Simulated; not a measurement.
# KFeBr3 (cubic perovskite) (Pm-3m): Hubbard U and Hund's J by constrained RPA

How strongly is the local Coulomb interaction screened in KFeBr3 (cubic perovskite) (Pm-3m)?

Method: non-magnetic LDA, then constrained RPA, plane waves, PAW.

The structure was built from a prototype and need not be the compound's stable phase.

**1. The starting structure**

It takes space group Pm-3m (No. 221, cubic). Conventional cell: a = 4.864 Å, b = 4.864 Å, c = 4.864 Å, α = 90.00°, β = 90.00°, γ = 90.00°. Nearest to K lie 12 Br at 3.44 Å. Nearest to Fe lie 6 Br at 2.43 Å. Nearest to Br lie 2 Fe at 2.43 Å and 4 K at 3.44 Å. Farther neighbours and most contacts between anions are not listed.

Structure file:

```cif
data_structure
_symmetry_space_group_name_H-M 'Pm-3m'
_symmetry_Int_Tables_number 221
_cell_length_a 4.8644
_cell_length_b 4.8644
_cell_length_c 4.8644
_cell_angle_alpha 90.000
_cell_angle_beta 90.000
_cell_angle_gamma 90.000
_cell_volume 115.10
loop_
_atom_site_label
_atom_site_type_symbol
_atom_site_symmetry_multiplicity
_atom_site_Wyckoff_symbol
_atom_site_fract_x
_atom_site_fract_y
_atom_site_fract_z
_atom_site_occupancy
K1 K 1 a 0.00000 0.00000 0.00000 1
Fe1 Fe 1 b 0.50000 0.50000 0.50000 1
Br1 Br 3 c 0.00000 0.50000 0.50000 1
```

The structure was relaxed with LDA. The structure type comes from a generator and need not be one that this composition takes. The structure was generated from a model, not taken from a measurement. The runs that relaxed it are not among those shown. The program's search for lower electronic states was switched off, so nothing shows that the state found is the lowest. The default PAW set here is soft_2. Its files were made with PBE.

**2. LDA bands and orbital weights**

This step: DFT, LDA, plane waves, PAW.

Input file input.yaml:

```yaml
crystal:
  lattice:
    - [0.0, 0.0, -4.86441326]
    - [0.0, -4.86441326, 0.0]
    - [-4.86441326, 0.0, 0.0]
  atoms:
    - { symbol: K, position: [0.0, 0.0, 0.0] }
    - { symbol: Fe, position: [0.5, 0.5, 0.5] }
    - { symbol: Br, position: [0.5, 0.5, 0.0] }
    - { symbol: Br, position: [0.5, 0.0, 0.5] }
    - { symbol: Br, position: [0.0, 0.5, 0.5] }
kpoints:
  mp_grid: { grid: [6, 6, 6] }
  band_path:
    path:
      - [[0.0, 0.0, 0.0], [0.0, 0.5, 0.0], [0.5, 0.5, 0.0], [0.0, 0.0, 0.0], [0.5, 0.5, 0.5], [0.0, 0.5, 0.0]]
      - [[0.5, 0.5, 0.5], [0.5, 0.5, 0.0]]
    npoints: 10
hamiltonian:
  xc: lda
scf:
  occupations: { method: gaussian, width: 0.08 }
  n_extra_bands: 19
  max_iter: 150
  lower_state_search: "off"
output:
  eigenvalues: true
  forces: true
  stress: true
  fatbands: true
  write_density: true
  write_potential: true
  elf: true
  volumetric_format: npy
```

Run with:

```bash
> dft run input.yaml --threads 4 --pin off --max-ram 9216MiB --backend cpu --events-out ev --progress --plain --runs-dir out
```

Numbers of over 12 decimals in the logs are rounded to 6 here.

Log:

```text
scf.n_extra_bands = 19 over 23 filled bands (N_el = 46.0): the run solves 42 bands
Engine: dft, aarch64-unknown-linux-gnu
Pseudopotentials: kind: paw
Pseudopotential: K, paw, valence charge 9, recommended cutoff 420 eV (normal), K.paw
Pseudopotential: Fe, paw, valence charge 16, recommended cutoff 420 eV (normal), Fe.paw
Pseudopotential: Br, paw, valence charge 7, recommended cutoff 420 eV (normal), Br.paw
Functional definition: SPW92
  exchange = slater_x
  correlation = pw_c
Crystal: 5 atoms, lattice volume = 115.104 Å³
Basis set: ecut = 420 eV, 2301 PW (Γ)
Bands: 42, of which v1, the nominal top of the filled ones, is band 23 counted from 1 (22 counted from 0)
Symmetry: 48 space group operations
Space group: Pm-3m (ITA 221), of the structure as read, at distance tolerance 4.9e-5 Å
k-points: 20 of 216
Non-local potential: K, projectors of the file, l = 0: 3, l = 1: 2, l = 2: 2
Non-local potential: Fe, projectors of the file, l = 0: 3, l = 1: 2, l = 2: 3, l = 3: 1
Non-local potential: Br, projectors of the file, l = 0: 2, l = 1: 2, l = 2: 2
PAW form: soft (Blöchl's): semilocal exchange-correlation on the pseudo side does not see the compensation charge
PAW frozen core: K, regenerated for the run's functional, and the local potential with it (the file was generated under x = pbe(κ = 0.804, μ = 0.219515), c = pbe(β = 0.066725))
PAW frozen core: Fe, regenerated for the run's functional, and the local potential with it (the file was generated under x = pbe(κ = 0.804, μ = 0.219515), c = pbe(β = 0.066725))
PAW frozen core: Br, regenerated for the run's functional, and the local potential with it (the file was generated under x = pbe(κ = 0.804, μ = 0.219515), c = pbe(β = 0.066725))
PAW one-centre angular grid: K, 110 points (default); XC on 64 Gauss nodes
PAW one-centre angular grid: Fe, 590 points (default); XC on 64 Gauss nodes
PAW one-centre angular grid: Br, 110 points (default); XC on 64 Gauss nodes
Initial density: superposition of atomic densities (neutral atoms: chi_scale 0, normalization atom), corrected by the library's trained network
Initial wavefunctions: pseudopotential atomic-orbital guess
Functional: x = slater, c = lda
SCF iter   1: F=—  HF=-14001.060230 eV  |F-HF|=—  |Δ(HF+E_count)|=         —  Δρ=7.30e-3  dr2=6.24e-2  ethr=1.77e-3  ⟨swp⟩=6.3  Hψ=4113  notcnv=0  defer=138
preconditioner: auto → Kerker (q_TF=auto, 2.342 Å⁻¹)  [metal: Δε(μ)=0.001 eV  Ē_g=14.314 eV  σ=0.080 eV  W_gap=0.01  n_scr=26 (ndim 8)  ℏωp=20.8 eV  f_vac=0.009  D(μ)=13.38/eV (n_scr^D=178)]
SCF iter   2: F=—  HF=-14001.053994 eV  |F-HF|=—  |Δ(HF+E_count)|=   6.24e-3  Δρ=4.22e-3  dr2=2.52e-2  ethr=1.36e-4  ⟨swp⟩=1.6  Hψ=1043  notcnv=0  defer=183
SCF iter   3: F=—  HF=-14001.049249 eV  |F-HF|=—  |Δ(HF+E_count)|=   4.74e-3  Δρ=8.18e-4  dr2=9.70e-4  ethr=5.48e-5  ⟨swp⟩=2.3  Hψ=853  notcnv=0  defer=183
SCF iter   4: F=—  HF=-14001.049120 eV  |F-HF|=—  |Δ(HF+E_count)|=   1.29e-4  Δρ=2.59e-4  dr2=6.46e-5  ethr=2.11e-6  ⟨swp⟩=2.0  Hψ=797  notcnv=0  defer=183
SCF iter   5: F=—  HF=-14001.049104 eV  |F-HF|=—  |Δ(HF+E_count)|=   1.65e-5  Δρ=6.39e-5  dr2=1.77e-5  ethr=1.40e-7  ⟨swp⟩=2.1  Hψ=965  notcnv=0  defer=185
SCF iter   6: F=—  HF=-14001.049098 eV  |F-HF|=—  |Δ(HF+E_count)|=   6.31e-6  Δρ=2.87e-5  dr2=3.68e-6  ethr=3.84e-8  ⟨swp⟩=2.2  Hψ=924  notcnv=0  defer=185
SCF iter   7: F=—  HF=-14001.049096 eV  |F-HF|=—  |Δ(HF+E_count)|=   1.53e-6  Δρ=1.46e-5  dr2=3.17e-7  ethr=8.00e-9  ⟨swp⟩=2.4  Hψ=885  notcnv=0  defer=185
SCF iter   8: F=-14001.049096 eV  HF=-14001.049096 eV  |F-HF|=2.19e-9  |Δ(HF+E_count)|=   5.79e-8  Δρ=2.19e-6  dr2=6.34e-9  ethr=2.17e-10  ⟨swp⟩=17.4  Hψ=6807  notcnv=0
SCF 1 converged in 8 iterations: F = -14001.049096 eV  dr2 = 6.34e-9
  greatest PAW one-centre occupation: 1.003 electrons in one spin orbital (limit 2), on the Fe atom at site 1 (counted from 0), in its partial waves of l = 1
NSCF: frozen V_eff on 62 k-points
SCF converged after 8 iterations
Free energy (F): -14001.049096 eV
Harris-Foulkes:  -14001.049096 eV  (|F-HF|=2.19e-9)
Internal energy: -14001.006437 eV  (E = F + TS)
E sigma→0 (E₀):  -14001.027766 eV
Entropy (-TS):   -0.042659 eV (-8.532 meV/atom)
Fermi energy:    6.839182 eV
--- Per-component energies (eV) ---
  E_band       = -470.321271
  E_kinetic    = 1011.810016
  E_local      = -4771.936416  (includes V_loc(G=0)·N_el)
  E_nonlocal   = 459.457494
  E_hartree    = 1915.545830
  E_xc         = -1034.974004
  E_vxc        = -631.203127  (∫ρ·V_xc dr)
  E_paw        = -8532.987562  (= ΣΔE_a)
  E_vpaw       = -369.541826  (= ΣTr[D̂ρ^β])
  E_aug_tail   = 0.000794  (compensation charges beyond the density's cutoff)
  E_ewald      = -3049.201158
  E_core_change = 1.278569  (= ΣΔE_core)
  E_smearing   = -0.042659  (= −TS)
  E_closure    = 0.000000  (closes the sum)
  Σ components = -14001.049096   (vs F -14001.049096, Δ=0.00e0)
--- Forces (eV/Å), atoms counted from 1 ---
  atom   1  K      0.00000000     0.00000000     0.00000000
  atom   2  Fe    -0.00000000     0.00000000     0.00000000
  atom   3  Br    -0.00000000    -0.00000000     0.00000000
  atom   4  Br    -0.00000000     0.00000000     0.00000000
  atom   5  Br    -0.00000000     0.00000000    -0.00000000
  max |Σ_I F_I| component: 1.56e-28 eV/Å
--- Stress (GPa, compression-positive) ---
       -0.087921       0.000000       0.000000
        0.000000      -0.087921       0.000000
        0.000000      -0.000000      -0.087921
  P = ⅓ Tr σ = -0.0879 GPa (-0.879 kbar)
--- Band table (eV; the first three rows and the last of 20) ---
  k-point 0: bands = [... 19 lower, 5.0290, 5.8671, 5.8671, 5.8671, 6.2777, 6.2777, 9.2334, 10.2083, ... 15 higher]
  k-point 1: bands = [... 19 lower, 4.8552, 5.8732, 6.2337, 6.2337, 6.2800, 6.6724, 9.6806, 10.8066, ... 15 higher]
  k-point 2: bands = [... 19 lower, 4.7431, 5.8855, 6.2835, 6.6790, 6.6790, 6.9933, 10.8909, 11.7305, ... 15 higher]
  k-point 19: bands = [... 19 lower, 5.6151, 6.9131, 6.9131, 6.9131, 9.2979, 9.2979, 10.5905, 11.7825, ... 15 higher]
```

Run time: 4.3 s. Hardware: 4 threads of Arm Neoverse V2, shared host; peak memory 0.48 GiB; 16 s of CPU time.

Reading the cycles: dr2 is the Hartree energy of the density residual (eV), the measure of convergence; HF is the Harris–Foulkes estimate of the energy, which meets the free energy F at convergence.

This step gave:

```yaml
pressure: -0.08792 GPa
```

Electronic bands along the path, in eV, zero at the Fermi level:

| point | band 20 | band 21 | band 22 | band 23 | band 24 | band 25 | band 26 | band 27 |
| --- | --- | --- | --- | --- | --- | --- | --- | --- |
| Γ | -1.81 | -0.97 | -0.97 | -0.97 | -0.56 | -0.56 | 2.39 | 3.37 |
| halfway | -2.05 | -0.96 | -0.56 | -0.36 | -0.36 | 0.03 | 3.38 | 4.48 |
| X | -2.13 | -0.95 | -0.55 | 0.01 | 0.01 | 0.24 | 5.06 | 5.36 |
| halfway | -1.91 | -0.37 | -0.32 | -0.03 | 0.00 | 1.30 | 5.65 | 5.93 |
| M | -1.27 | -0.28 | -0.01 | -0.01 | 0.02 | 2.44 | 6.03 | 6.59 |
| halfway | -2.04 | -0.36 | -0.36 | -0.36 | -0.27 | 0.84 | 4.03 | 5.35 |
| Γ | -1.81 | -0.97 | -0.97 | -0.97 | -0.56 | -0.56 | 2.39 | 3.37 |
| halfway | -1.92 | -0.34 | -0.25 | -0.25 | 0.81 | 0.81 | 4.44 | 5.27 |
| R | -1.22 | 0.07 | 0.07 | 0.07 | 2.46 | 2.46 | 3.75 | 4.94 |
| halfway | -1.77 | -0.27 | -0.04 | 0.00 | 0.73 | 1.49 | 5.06 | 5.87 |
| X | -2.13 | -0.95 | -0.55 | 0.01 | 0.01 | 0.24 | 5.06 | 5.36 |
| jump to R | -1.22 | 0.07 | 0.07 | 0.07 | 2.46 | 2.46 | 3.75 | 4.94 |
| halfway | -1.25 | 0.00 | 0.00 | 0.04 | 0.94 | 2.45 | 4.53 | 5.80 |
| M | -1.27 | -0.28 | -0.01 | -0.01 | 0.02 | 2.44 | 6.03 | 6.59 |

Of the projections kept (Fe 3d, Br 4p), the largest for each band there; the rest of the weight can lie on other orbitals:

| point | band 20 | band 21 | band 22 | band 23 | band 24 | band 25 | band 26 | band 27 |
| --- | --- | --- | --- | --- | --- | --- | --- | --- |
| Γ | Br 4p 0.99 | Fe 3d 0.96 | Fe 3d 0.96 | Fe 3d 0.96 | Fe 3d 0.94 | Fe 3d 0.94 | - | - |
| X | Br 4p 0.99 | Fe 3d 0.96 | Fe 3d 0.94 | Fe 3d 0.81 | Fe 3d 0.81 | Fe 3d 0.69 | Fe 3d 0.01 | Br 4p 0.08 |
| M | Br 4p 1.00 | Fe 3d 0.85 | Fe 3d 0.82 | Fe 3d 0.82 | Fe 3d 0.88 | Fe 3d 0.55 | Br 4p 0.03 | Fe 3d 0.01 |
| Γ | Br 4p 0.99 | Fe 3d 0.96 | Fe 3d 0.96 | Fe 3d 0.96 | Fe 3d 0.94 | Fe 3d 0.94 | - | - |
| R | Br 4p 1.00 | Fe 3d 0.87 | Fe 3d 0.87 | Fe 3d 0.87 | Fe 3d 0.55 | Fe 3d 0.55 | - | - |
| X | Br 4p 0.99 | Fe 3d 0.96 | Fe 3d 0.94 | Fe 3d 0.81 | Fe 3d 0.81 | Fe 3d 0.69 | Fe 3d 0.01 | Br 4p 0.08 |

Electrostatic potential energy in the ac plane at fractional y = 0.500, with atoms of Fe and Br within 0.2 Å of it. With pseudopotentials it is smooth inside the atoms' cores, unlike the true potential.

Ten even steps from '0' (-70 eV) to '9' (11 eV), each cell a mean:
```
99998300169999
99999743589999
99999987899999
99999988999999
57999876799986
02798633479851
00588422368730
01688532378840
35899754689973
89999988899998
99999988999999
99999865799999
99999510279999
99998300059999
```
Columns run along a (4.9 Å; values clipped at the 3rd and 97th percentile), rows up along c (4.9 Å). Atoms in or near the plane, at fractional coordinates: Fe at (0.50, 0.50), Br at (0.50, 0.00), Br at (0.00, 0.50).

ELF in the ac plane at fractional y = 0.500, with atoms of Fe and Br within 0.2 Å of it. It is the smooth field of the valence electrons, not physical close to the nuclei.

Values, 14 rows by 14 columns, each cell a mean:
```
0.02 0.04 0.22 0.63 0.86 0.76 0.22 0.07 0.45 0.87 0.79 0.45 0.10 0.03
0.14 0.08 0.10 0.35 0.71 0.82 0.70 0.62 0.77 0.80 0.57 0.21 0.07 0.10
0.53 0.34 0.14 0.14 0.38 0.62 0.72 0.74 0.69 0.53 0.25 0.11 0.21 0.45
0.83 0.72 0.43 0.17 0.16 0.25 0.29 0.29 0.28 0.21 0.14 0.25 0.57 0.79
0.87 0.86 0.72 0.37 0.15 0.16 0.18 0.17 0.18 0.14 0.21 0.53 0.80 0.87
0.32 0.61 0.79 0.53 0.15 0.30 0.53 0.58 0.46 0.18 0.28 0.69 0.77 0.45
0.01 0.28 0.76 0.59 0.14 0.34 0.72 0.82 0.58 0.17 0.29 0.74 0.62 0.07
0.10 0.43 0.78 0.57 0.14 0.33 0.65 0.72 0.53 0.18 0.29 0.72 0.70 0.22
0.71 0.81 0.77 0.46 0.15 0.22 0.33 0.34 0.30 0.16 0.25 0.62 0.82 0.76
0.88 0.82 0.58 0.25 0.14 0.15 0.14 0.14 0.15 0.15 0.16 0.38 0.71 0.86
0.70 0.53 0.23 0.12 0.25 0.46 0.57 0.59 0.53 0.37 0.17 0.14 0.35 0.63
0.28 0.15 0.09 0.23 0.58 0.77 0.78 0.76 0.79 0.72 0.43 0.14 0.10 0.22
0.05 0.04 0.15 0.53 0.82 0.81 0.43 0.28 0.61 0.86 0.72 0.34 0.08 0.04
0.01 0.05 0.28 0.70 0.88 0.71 0.10 0.01 0.32 0.87 0.83 0.53 0.14 0.02
```
Columns run along a (4.9 Å), rows up along c (4.9 Å). Atoms in or near the plane, at fractional coordinates: Fe at (0.50, 0.50), Br at (0.50, 0.00), Br at (0.00, 0.50).

[end of part 1 of 3]

[Paths, hosts, dates, memory and timing lines, banners, echoed tables and standing remarks are left out of the program output.]

[Logs are printed without paths, hosts, clocks, repeated set-up lines and the standing remarks that a program may print on its own settings, such as how far it seeks lower states.]

[Runs of the session that timed out or met a known fault of the program may be left out.]

[Hosts, paths, dates, database ids (printed as entryN), source tags and the programs' standing remarks are cut or masked in the printed files.]
